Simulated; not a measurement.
Records of electronic-structure calculations.

```json
{"subject": "Lattice dynamics of HgTe (model cell, started as NiAs type)", "lattice_ang": [[4.2647, 0.0, 0.0], [-2.1324, 3.6934, 0.0], [0.0, 0.0, 7.467]], "atoms": [["Hg", 0.0, 1.0, 0.0], ["Hg", 0.0, 1.0, 0.5], ["Te", 0.3333, 0.6667, 0.25], ["Te", 0.6667, 0.3333, 0.75]], "method": "DFT PBE, scalar-relativistic, plane waves, PAW", "program": "unnamed code", "settings_of_one_run": "cutoff 420 eV, 10×10×6 k-mesh, 2×2×1 q-mesh, Methfessel-Paxton occupations, smearing width 0.15 eV", "cost": "4 runs, 2.2 min in all on 4 threads of AMD EPYC 9R45, shared host (the runs of this entry)", "notes": "The structure was built from a prototype and need not be the compound’s stable phase. The program’s warnings: eigensolver not converged and vibrations at or below zero. The q mesh is too sparse to interpolate, so only the solved wavevectors are given. With no gap, or one that is small against the smearing, the frequencies hang on the k mesh and the smearing, most of all near Kohn anomalies. Spin-orbit coupling is left out, which can matter for the heavy elements here. A phonon run warned that its eigensolver left some bands unconverged in a pass. The starting cell was built on a prototype and not taken from a measurement, so the phase need not exist. These are harmonic frequencies at zero temperature: anharmonic shifts, linewidths and thermal expansion are left out.", "results": {"space_group_after_relaxation_within_0p01_a": "P6_3/mmc", "volume_per_atom": "29.4 Å³", "electronic_character": "no gap on this mesh", "highest_optical_mode_at_the_zone_centre_no_lo_to_term": "86.0 cm⁻¹", "lowest_optical_zone_centre_mode": "28.9 cm⁻¹", "lowest_mode_on_the_q_mesh_acoustic_modes_at_gamma_apart": "-31.8 cm⁻¹", "imaginary_modes_on_the_2x2x1_q_mesh": "yes"}}
```

[Logs are printed without paths, hosts, clocks, repeated set-up lines and the standing remarks that a program may print on its own settings, such as how far it seeks lower states.]

[Hosts, paths, dates, database ids (printed as entryN), source tags and the programs' standing remarks are cut or masked in the printed files.]
